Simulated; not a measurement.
**1T-SnS2 monolayer in a perpendicular field**

What dipole does a perpendicular field induce in the 1T-SnS2 monolayer, and does the gap follow? A positive field points along +c.

Program: an electronic-structure code. Level of theory: plane-wave DFT, PBE-D3(BJ), built-in PAW. Results are calculated unless marked as measured.

## Step 1: The starting structure

The cell holds 3 atoms: 2 S and 1 Sn. Its edges and angles: a = 3.700 Å, b = 3.700 Å, c = 34.615 Å, α = 90.0°, β = 90.0°, γ = 120.0°. Vacuum lies along c.

## Step 2: Relaxation

The starting cell is a guess, so the in-plane lattice and the atoms are relaxed first, with the slab cut off from its images along the normal.

The input, input.yaml:

```yaml
crystal:
  lattice:
    - [3.7, 0.0, 0.0]
    - [-1.85, 3.204293994, 0.0]
    - [0.0, 0.0, 34.6151668408]
  atoms:
    - { symbol: S, position: [0.6666666667, 0.3333333333, 0.4737807585] }
    - { symbol: Sn, position: [0.0, 0.0, 0.5] }
    - { symbol: S, position: [0.3333333333, 0.6666666667, 0.5262192415] }
  periodic: [true, true, false]
kpoints:
  mp_grid: { grid: [12, 12, 1] }
hamiltonian:
  xc: pbe
  dispersion: d3bj
scf:
  occupations: { method: fermi_dirac, width: 0.05 }
  convergence: { dr2_threshold: 1.0e-09 }
relax:
  f_tol: 0.004
  max_steps: 90
  cell: {}
output:
  write_potential: true
  write_density: true
  volumetric_format: npy
```

On the command line:

```sh
$ dft run input.yaml --threads 2 --pin off --max-ram 3072MiB --backend cpu --events-out ev --progress --plain --runs-dir out
```

Numbers of over 12 decimals in the logs are rounded to 6 here.

Log:

```text
Warning: relax.cell: scf.convergence.dr2_threshold = 1e-9 eV is looser than the 2.1490253459e-10 eV advised for a relaxation that steers and ends on the stress (1e-10 eV for each atom of the cell: 3, times the square of relax.cell.stress_2d_tol = 0.05 N/m over 11.8 Å (the atoms' height at the walk's start and 5 Å past either face), 4.232e-2 GPa, over a crystal's default 0.05). What an SCF threshold leaves in a stress goes as its square root, and in the free energy as the threshold itself, and one threshold admits the most on a small cell: [figures from the program's tests cut] Set scf.convergence.dr2_threshold to 2.1490253459e-10 eV or tighter. [rest of the remark cut]
Engine: dft, x86_64-unknown-linux-gnu
Pseudopotentials: kind: paw
Pseudopotential: S, paw, valence charge 6, recommended cutoff 420 eV (normal), S.paw
Pseudopotential: Sn, paw, valence charge 14, recommended cutoff 420 eV (normal), Sn.paw
Functional definition: PBE
  parameter kappa = 0.804
  parameter beta = 0.066725
  exchange = pbe_x(kappa = kappa, mu = beta*pi^2/3)
  correlation = pbe_c(beta = beta)
Crystal: 3 atoms, lattice volume = 410.394 Å³
Basis set: ecut = 420 eV, 8011 PW (Γ), exchange–correlation on 50×50×480 points (8 copies of the dense FFT grid, shifted against one another)
Bands: 17, of which v1, the nominal top of the filled ones, is band 13 counted from 1 (12 counted from 0)
Symmetry: 12 space group operations
Space group: P-3m1 (ITA 164), of the structure as read, at distance tolerance 7.4e-5 Å
k-points: 19 of 144
Non-local potential: S, projectors of the file, l = 0: 2, l = 1: 2, l = 2: 2
Non-local potential: Sn, projectors of the file, l = 0: 2, l = 1: 2, l = 2: 2, l = 3: 2
PAW form: soft (Blöchl's): semilocal exchange-correlation on the pseudo side does not see the compensation charge
PAW one-centre angular grid: S, 110 points (default); XC on 64 Gauss nodes
PAW one-centre angular grid: Sn, 590 points (default); XC on 64 Gauss nodes
Initial density: superposition of atomic densities (neutral atoms: chi_scale 0, normalization atom), corrected by the library's trained network
Initial wavefunctions: pseudopotential atomic-orbital guess
Functional: x = pbe(κ = 0.804, μ = 0.219515), c = pbe(β = 0.066725)
SCF iter   1: F=—  HF=-7826.616416 eV  |F-HF|=—  |Δ(HF+E_count)|=         —  Δρ=1.85e-3  dr2=1.98e-2  ethr=1.77e-3  ⟨swp⟩=16.5  Hψ=3668  notcnv=0
preconditioner: auto → Resta (q_TF=auto, 1.723 Å⁻¹)  ε∞=1.3  [insulator: Δε(μ)=1.723 eV  Ē_g=17.018 eV  σ=0.050 eV  W_gap=1.00  n_scr=18 (ndim 8)  ℏωp=9.3 eV  f_vac=0.825  D(μ)=0.00/eV (n_scr^D=0)  ε∞_Penn≈1.3  vacuum switching on, ρ_ref=2.1e-2 e/Å³]
SCF iter   2: F=—  HF=-7826.608894 eV  |F-HF|=—  |Δ(HF+E_count)|=   7.52e-3  Δρ=6.13e-4  dr2=1.10e-3  ethr=7.63e-5  ⟨swp⟩=4.0  Hψ=1016  notcnv=0
SCF iter   3: F=—  HF=-7826.608818 eV  |F-HF|=—  |Δ(HF+E_count)|=   7.59e-5  Δρ=2.66e-4  dr2=1.81e-4  ethr=4.25e-6  ⟨swp⟩=3.6  Hψ=750  notcnv=0
SCF iter   4: F=—  HF=-7826.609102 eV  |F-HF|=—  |Δ(HF+E_count)|=   2.84e-4  Δρ=3.49e-5  dr2=4.52e-6  ethr=6.96e-7  ⟨swp⟩=3.7  Hψ=690  notcnv=0
SCF iter   5: F=—  HF=-7826.609110 eV  |F-HF|=—  |Δ(HF+E_count)|=   7.95e-6  Δρ=8.23e-6  dr2=2.49e-7  ethr=1.74e-8  ⟨swp⟩=3.6  Hψ=793  notcnv=0
SCF iter   6: F=—  HF=-7826.609137 eV  |F-HF|=—  |Δ(HF+E_count)|=   2.69e-5  Δρ=2.36e-6  dr2=1.15e-8  ethr=9.58e-10  ⟨swp⟩=3.4  Hψ=639  notcnv=0
SCF iter   7: F=-7826.609137 eV  HF=-7826.609137 eV  |F-HF|=1.10e-10  |Δ(HF+E_count)|=   1.19e-8  Δρ=3.79e-7  dr2=7.15e-10  ethr=3.85e-12  ⟨swp⟩=14.5  Hψ=3058  notcnv=0
SCF 1 converged in 7 iterations: F = -7826.609137 eV  dr2 = 7.15e-10
  greatest PAW one-centre occupation: 0.994 electrons in one spin orbital (limit 2), on the Sn atom at site 1 (counted from 0), in its partial waves of l = 2
relax step   1: F+E_penalty+E_count = -7826.60913682 eV  Δ(F+E_penalty+E_count) = +0.000e0 eV  max|allowed force component| = 6.160e0 eV/Å  Δτ_max = 0.0000 Å  P = +24.793 N/m  Ω = 410.394 Å³  fix = [c, alpha, beta]  reactions: c +0.000 N/m  (7 SCF iters, accepted)
Crystal: 3 atoms, lattice volume = 419.090 Å³
Basis set: ecut = 420 eV, 8251 PW (Γ), exchange–correlation on 50×50×480 points (8 copies of the dense FFT grid, shifted against one another)
Initial density: handed on by an earlier stage of this run
Initial wavefunctions: those handed on with the density
iter 1 solved again at ethr=6.40e-4 eV; its pass at ethr=3.10e-3 eV (dr2=1.66e-1 eV) is discarded
SCF iter   1: F=—  HF=-7828.835392 eV  |F-HF|=—  |Δ(HF+E_count)|=         —  Δρ=4.94e-3  dr2=1.64e-1  ethr=6.40e-4  ⟨swp⟩=1.9  Hψ=3187  notcnv=0
preconditioner: auto → Resta (q_TF=auto, 1.717 Å⁻¹)  ε∞=1.3  [insulator: Δε(μ)=1.914 eV  Ē_g=16.539 eV  σ=0.050 eV  W_gap=1.00  n_scr=18 (ndim 8)  ℏωp=9.2 eV  f_vac=0.819  D(μ)=0.00/eV (n_scr^D=0)  ε∞_Penn≈1.3  vacuum switching on, ρ_ref=2.0e-2 e/Å³]
SCF iter   2: F=—  HF=-7828.795932 eV  |F-HF|=—  |Δ(HF+E_count)|=   3.95e-2  Δρ=2.16e-3  dr2=1.24e-2  ethr=6.32e-4  ⟨swp⟩=4.1  Hψ=682  notcnv=0
SCF iter   3: F=—  HF=-7828.794457 eV  |F-HF|=—  |Δ(HF+E_count)|=   1.47e-3  Δρ=1.17e-3  dr2=2.30e-3  ethr=4.76e-5  ⟨swp⟩=2.7  Hψ=616  notcnv=0
SCF iter   4: F=—  HF=-7828.794583 eV  |F-HF|=—  |Δ(HF+E_count)|=   1.26e-4  Δρ=2.41e-4  dr2=1.58e-4  ethr=8.86e-6  ⟨swp⟩=2.2  Hψ=488  notcnv=0
SCF iter   5: F=—  HF=-7828.794573 eV  |F-HF|=—  |Δ(HF+E_count)|=   1.01e-5  Δρ=5.16e-5  dr2=9.86e-6  ethr=6.09e-7  ⟨swp⟩=3.4  Hψ=652  notcnv=0
SCF iter   6: F=—  HF=-7828.794524 eV  |F-HF|=—  |Δ(HF+E_count)|=   4.95e-5  Δρ=2.59e-5  dr2=3.57e-6  ethr=3.79e-8  ⟨swp⟩=3.2  Hψ=705  notcnv=0
SCF iter   7: F=—  HF=-7828.794522 eV  |F-HF|=—  |Δ(HF+E_count)|=   1.55e-6  Δρ=7.17e-6  dr2=2.43e-7  ethr=1.37e-8  ⟨swp⟩=2.8  Hψ=727  notcnv=0
SCF iter   8: F=—  HF=-7828.794547 eV  |F-HF|=—  |Δ(HF+E_count)|=   2.49e-5  Δρ=1.39e-6  dr2=7.00e-9  ethr=9.35e-10  ⟨swp⟩=3.2  Hψ=721  notcnv=0
SCF iter   9: F=-7828.794547 eV  HF=-7828.794547 eV  |F-HF|=8.73e-11  |Δ(HF+E_count)|=   3.96e-9  Δρ=1.50e-7  dr2=1.48e-10  ethr=3.85e-12  ⟨swp⟩=13.8  Hψ=3019  notcnv=0
SCF 2 converged in 9 iterations: F = -7828.794547 eV  dr2 = 1.48e-10
relax step   2: F+E_penalty+E_count = -7828.79454685 eV  Δ(F+E_penalty+E_count) = -2.185e0 eV  max|allowed force component| = 3.769e0 eV/Å  Δτ_max = 0.1936 Å  P = +10.169 N/m  Ω = 419.090 Å³  energy of the carried Pulay correction = -8.673e-4 eV  fix = [c, alpha, beta]  reactions: c +0.000 N/m  (9 SCF iters, accepted)
Crystal: 3 atoms, lattice volume = 418.505 Å³
Basis set: ecut = 420 eV, 8215 PW (Γ), exchange–correlation on 50×50×480 points (8 copies of the dense FFT grid, shifted against one another)
iter 1 solved again at ethr=4.12e-4 eV; its pass at ethr=3.10e-3 eV (dr2=1.07e-1 eV) is discarded
SCF iter   1: F=—  HF=-7829.887755 eV  |F-HF|=—  |Δ(HF+E_count)|=         —  Δρ=4.43e-3  dr2=1.00e-1  ethr=4.12e-4  ⟨swp⟩=2.1  Hψ=3285  notcnv=0
preconditioner: auto → Resta (q_TF=auto, 1.717 Å⁻¹)  ε∞=1.3  [insulator: Δε(μ)=1.810 eV  Ē_g=16.260 eV  σ=0.050 eV  W_gap=1.00  n_scr=18 (ndim 8)  ℏωp=9.3 eV  f_vac=0.809  D(μ)=0.00/eV (n_scr^D=0)  ε∞_Penn≈1.3  vacuum switching on, ρ_ref=1.9e-2 e/Å³]
SCF iter   2: F=—  HF=-7829.865278 eV  |F-HF|=—  |Δ(HF+E_count)|=   2.25e-2  Δρ=2.05e-3  dr2=1.27e-2  ethr=3.85e-4  ⟨swp⟩=3.4  Hψ=642  notcnv=0
SCF iter   3: F=—  HF=-7829.863975 eV  |F-HF|=—  |Δ(HF+E_count)|=   1.30e-3  Δρ=1.00e-3  dr2=2.47e-3  ethr=4.89e-5  ⟨swp⟩=2.3  Hψ=590  notcnv=0
SCF iter   4: F=—  HF=-7829.863892 eV  |F-HF|=—  |Δ(HF+E_count)|=   8.35e-5  Δρ=1.53e-4  dr2=6.69e-5  ethr=9.52e-6  ⟨swp⟩=2.8  Hψ=584  notcnv=0
SCF iter   5: F=—  HF=-7829.863984 eV  |F-HF|=—  |Δ(HF+E_count)|=   9.25e-5  Δρ=3.57e-5  dr2=3.59e-6  ethr=2.57e-7  ⟨swp⟩=3.1  Hψ=667  notcnv=0
SCF iter   6: F=—  HF=-7829.863986 eV  |F-HF|=—  |Δ(HF+E_count)|=   1.99e-6  Δρ=6.53e-6  dr2=1.40e-7  ethr=1.38e-8  ⟨swp⟩=3.4  Hψ=701  notcnv=0
SCF iter   7: F=—  HF=-7829.864010 eV  |F-HF|=—  |Δ(HF+E_count)|=   2.41e-5  Δρ=1.60e-6  dr2=4.92e-9  ethr=5.37e-10  ⟨swp⟩=3.1  Hψ=686  notcnv=0
SCF iter   8: F=-7829.864010 eV  HF=-7829.864010 eV  |F-HF|=2.24e-10  |Δ(HF+E_count)|=   5.48e-9  Δρ=1.46e-7  dr2=8.28e-11  ethr=3.85e-12  ⟨swp⟩=12.8  Hψ=2736  notcnv=0
SCF 3 converged in 8 iterations: F = -7829.864010 eV  dr2 = 8.28e-11
  greatest PAW one-centre occupation: 0.993 electrons in one spin orbital (limit 2), on the Sn atom at site 1 (counted from 0), in its partial waves of l = 2
relax step   3: F+E_penalty+E_count = -7829.86401049 eV  Δ(F+E_penalty+E_count) = -1.069e0 eV  max|allowed force component| = 1.728e0 eV/Å  Δτ_max = 0.1946 Å  P = +2.339 N/m  Ω = 418.505 Å³  energy of the carried Pulay correction = -8.096e-4 eV  fix = [c, alpha, beta]  reactions: c +0.000 N/m  (8 SCF iters, accepted)
[...]
relax step   4: F+E_penalty+E_count = -7830.16216648 eV  Δ(F+E_penalty+E_count) = -2.982e-1 eV  max|allowed force component| = 1.748e-1 eV/Å  Δτ_max = 0.1984 Å  P = -0.725 N/m  Ω = 406.721 Å³  energy of the carried Pulay correction = +3.718e-4 eV  fix = [c, alpha, beta]  reactions: c -0.000 N/m  (9 SCF iters, accepted)
[...]
relax step   5: F+E_penalty+E_count = -7830.16601894 eV  Δ(F+E_penalty+E_count) = -3.852e-3 eV  max|allowed force component| = 2.515e-2 eV/Å  Δτ_max = 0.0123 Å  P = -0.332 N/m  Ω = 405.409 Å³  energy of the carried Pulay correction = +5.054e-4 eV  fix = [c, alpha, beta]  reactions: c -0.000 N/m  (7 SCF iters, accepted)
[...]
relax step   6: F+E_penalty+E_count = -7830.16690456 eV  Δ(F+E_penalty+E_count) = -8.856e-4 eV  max|allowed force component| = 8.077e-3 eV/Å  Δτ_max = 0.0001 Å  P = -0.062 N/m  Ω = 403.483 Å³  energy of the carried Pulay correction = +7.024e-4 eV  fix = [c, alpha, beta]  reactions: c -0.000 N/m  (6 SCF iters, accepted)
[...]
relax step   7: F+E_penalty+E_count = -7830.16702548 eV  Δ(F+E_penalty+E_count) = -1.209e-4 eV  max|allowed force component| = 1.356e-3 eV/Å  Δτ_max = 0.0019 Å  P = -0.005 N/m  Ω = 402.821 Å³  energy of the carried Pulay correction = +7.703e-4 eV  fix = [c, alpha, beta]  reactions: c -0.000 N/m  (6 SCF iters, accepted)
Initial wavefunctions: pseudopotential atomic-orbital guess (no wavefunctions were taken with the density)
iter 1 solved again at ethr=1.38e-6 eV; its pass at ethr=3.10e-3 eV (dr2=3.59e-4 eV) is discarded
SCF iter   1: F=—  HF=-7830.166695 eV  |F-HF|=—  |Δ(HF+E_count)|=         —  Δρ=7.20e-6  dr2=2.84e-8  ethr=1.38e-6  ⟨swp⟩=4.7  Hψ=4560  notcnv=0
eigensolver tolerance schedule: the retry pair's looser diagonalisation over-reported the residual by 12655.79 of it (diagonalisation noise at an unbounded share of the residual, at the tolerance the schedule requests for it); recorded, not acted on — ethr = c·dr2/N_el stays at c = 1.0e-1
preconditioner: auto → Resta (q_TF=auto, 1.728 Å⁻¹)  ε∞=1.3  [insulator: Δε(μ)=1.576 eV  Ē_g=15.962 eV  σ=0.050 eV  W_gap=1.00  n_scr=18 (ndim 8)  ℏωp=9.4 eV  f_vac=0.800  D(μ)=0.00/eV (n_scr^D=0)  ε∞_Penn≈1.3  vacuum switching on, ρ_ref=1.8e-2 e/Å³]
SCF iter   2: F=—  HF=-7830.166710 eV  |F-HF|=—  |Δ(HF+E_count)|=   1.46e-5  Δρ=3.79e-6  dr2=8.81e-9  ethr=1.09e-10  ⟨swp⟩=5.4  Hψ=1221  notcnv=0
SCF iter   3: F=—  HF=-7830.166710 eV  |F-HF|=—  |Δ(HF+E_count)|=   2.76e-8  Δρ=1.33e-6  dr2=6.32e-9  ethr=3.39e-11  ⟨swp⟩=2.6  Hψ=598  notcnv=0
SCF iter   4: F=-7830.166710 eV  HF=-7830.166710 eV  |F-HF|=2.91e-11  |Δ(HF+E_count)|=   2.36e-9  Δρ=4.31e-7  dr2=4.29e-10  ethr=3.85e-12  ⟨swp⟩=13.6  Hψ=3344  notcnv=0
SCF 8 converged in 4 iterations: F = -7830.166710 eV  dr2 = 4.29e-10
relax step   8: F+E_penalty+E_count = -7830.16670956 eV  Δ(F+E_penalty+E_count) = +3.159e-4 eV  max|allowed force component| = 1.144e-3 eV/Å  Δτ_max = 0.0000 Å  P = -0.038 N/m  Ω = 402.821 Å³  fix = [c, alpha, beta]  reactions: c -0.000 N/m  stress off target by 3.80e-2 N/m on what of the cell is left free  SCF on the basis re-selected at this cell (its energy is not comparable with the rows above)  (4 SCF iters)
basis re-selected at this cell: Δ(F+E_penalty+E_count) = +3.159e-4 eV, ΔP = -0.033 N/m vs the last step (what re-selecting the basis moved, of the pressure what is left beyond the Pulay correction that the steps carried, after the strain that the cell walked since its last selection, with what the two solves' SCF thresholds leave and, on support functions, any second-order correction that the steps lacked; it is no m [...]
SCF converged after 4 iterations
Free energy (F): -7830.166710 eV
Harris-Foulkes:  -7830.166710 eV  (|F-HF|=2.91e-11)
Internal energy: -7830.166710 eV  (E = F + TS)
E sigma→0 (E₀):  -7830.166710 eV
Entropy (-TS):   -0.000000 eV (-0.000 meV/atom)
Fermi energy:    -5.950949 eV
--- Per-component energies (eV) ---
  E_band       = -458.834820
  E_kinetic    = 399.920416
  E_local      = -39753.375021  (includes V_loc(G=0)·N_el)
  E_nonlocal   = 26.941829
  E_hartree    = 19755.468518
  E_xc         = -574.351740
  E_vxc        = -268.248072  (∫ρ·V_xc dr)
  E_paw        = -5343.277481  (= ΣΔE_a)
  E_vpaw       = -375.012263  (= ΣTr[D̂ρ^β])
  E_aug_tail   = 0.000003  (compensation charges beyond the density's cutoff)
  E_ewald      = 17659.202030
  E_disp       = -0.695263  (pairwise vdW)
  E_smearing   = -0.000000  (= −TS)
  E_closure    = 0.000000  (closes the sum)
  Σ components = -7830.166710   (vs F -7830.166710, Δ=0.00e0)
--- Forces (eV/Å), atoms counted from 1 ---
  atom   1  S     -0.00000000     0.00000000     0.00114394
  atom   2  Sn     0.00000000    -0.00000000     0.00000000
  atom   3  S     -0.00000000    -0.00000000    -0.00114394
  max |Σ_I F_I| component: 3.70e-17 eV/Å
--- 2D stress c σ (N/m, compression-positive) ---
       -0.038048      -0.000000      -0.000000
       -0.000000      -0.038048      -0.000000
       -0.000000      -0.000000      -0.000000
  P = ½ c Tr σ = -0.0380 N/m
--- Band table (eV; the first three rows and the last of 19) ---
  k-point 0: bands = [... 9 lower, -7.2350, -7.2350, -6.8581, -6.8581, -4.3387, -2.9092, -1.3063, -1.3063]
  k-point 1: bands = [... 9 lower, -7.5832, -7.4614, -7.1537, -6.7894, -4.0411, -2.5095, -1.4563, -1.1356]
  k-point 2: bands = [... 9 lower, -7.8805, -7.8345, -7.4956, -6.7720, -3.8193, -2.0736, -1.1095, -0.7321]
  k-point 18: bands = [... 9 lower, -10.2980, -9.8903, -7.4165, -7.4165, -4.1081, -0.6434, -0.6434, 0.7752]
  the weakly bound empty levels are not read free of the cell's end (no_gap_told)
--- Relaxed structure (7 steps of the walk, 7 accepted, 1 SCFs on fresh bases) ---
  F+E_penalty+E_count = -7830.16670956 eV   max|allowed force component| = 1.144e-3 eV/Å   (the final SCF, on the basis selected at the relaxed cell)
  cell:  # Å, volume = 402.8211 Å³
    - [3.665706, 0.0, 0]
    - [-1.832853, 3.174594, 0]
    - [0, 0, 34.6151668408]
  atoms:
    - { symbol: S, position: [0.666667, 0.333333, 0.457135] }
    - { symbol: Sn, position: [0, 0, 0.500000] }
    - { symbol: S, position: [0.333333, 0.666667, 0.542865] }
```

The job ended after 11 s (2 threads of AMD EPYC 9R45, shared host; peak memory 0.68 GiB; 22 s of CPU time).

Relaxation path:

```tsv
step	energy less that of the first step (eV)	largest force component (eV/Å)	volume (Å³)
1	0.0000	6.1597	410.39
2	-2.1854	3.7687	419.09
3	-3.2549	1.7285	418.51
4	-3.5530	0.1748	406.72
5	-3.5569	0.0251	405.41
6	-3.5578	0.0081	403.48
7	-3.5579	0.0014	402.82
8*	-3.5576	0.0011	402.82
```

Relaxation steps marked * repeat the geometry before them on a plane-wave basis chosen anew for their cell, so energy and pressure can jump there.

Forces are held to the 12 operations that the run works with; a distortion that breaks them can't arise in this run.

```tsv
cell as run	before	after	change
a (Å)	3.700	3.666	-0.9 %
b (Å)	3.700	3.666	-0.9 %
```

The atoms that moved most (Å, along periodic axes as changes of fractional coordinates times the final cell, across vacuum about the mean position):

```tsv
atom	dx	dy	dz	length
S1	0.000	0.000	-0.576	0.576
S3	0.000	0.000	0.576	0.576
```

The relaxed structure:

```cif
data_structure
_symmetry_space_group_name_H-M 'P 1'
_symmetry_Int_Tables_number 1
_cell_length_a 3.6657
_cell_length_b 3.6657
_cell_length_c 34.6152
_cell_angle_alpha 90.000
_cell_angle_beta 90.000
_cell_angle_gamma 120.000
_cell_volume 402.82
loop_
_atom_site_label
_atom_site_type_symbol
_atom_site_fract_x
_atom_site_fract_y
_atom_site_fract_z
_atom_site_occupancy
S1 S 0.66667 0.33333 0.45713 1
Sn2 Sn 0.00000 0.00000 0.50000 1
S3 S 0.33333 0.66667 0.54287 1
```

The lattice constant a goes from 3.700 to 3.666 Å.

(Continued in part 2 of 2.)

[Logs are printed without paths, hosts, clocks, repeated set-up lines and the standing remarks that a program may print on its own settings, such as how far it seeks lower states.]

[Hosts, paths, dates, database ids (printed as entryN), source tags and the programs' standing remarks are cut or masked in the printed files.]

[Maps of the electrostatic potential energy from the program leave out the sawtooth potential of an applied field or a dipole correction, so their vacuum need not be flat; planar profiles and work functions include it.]
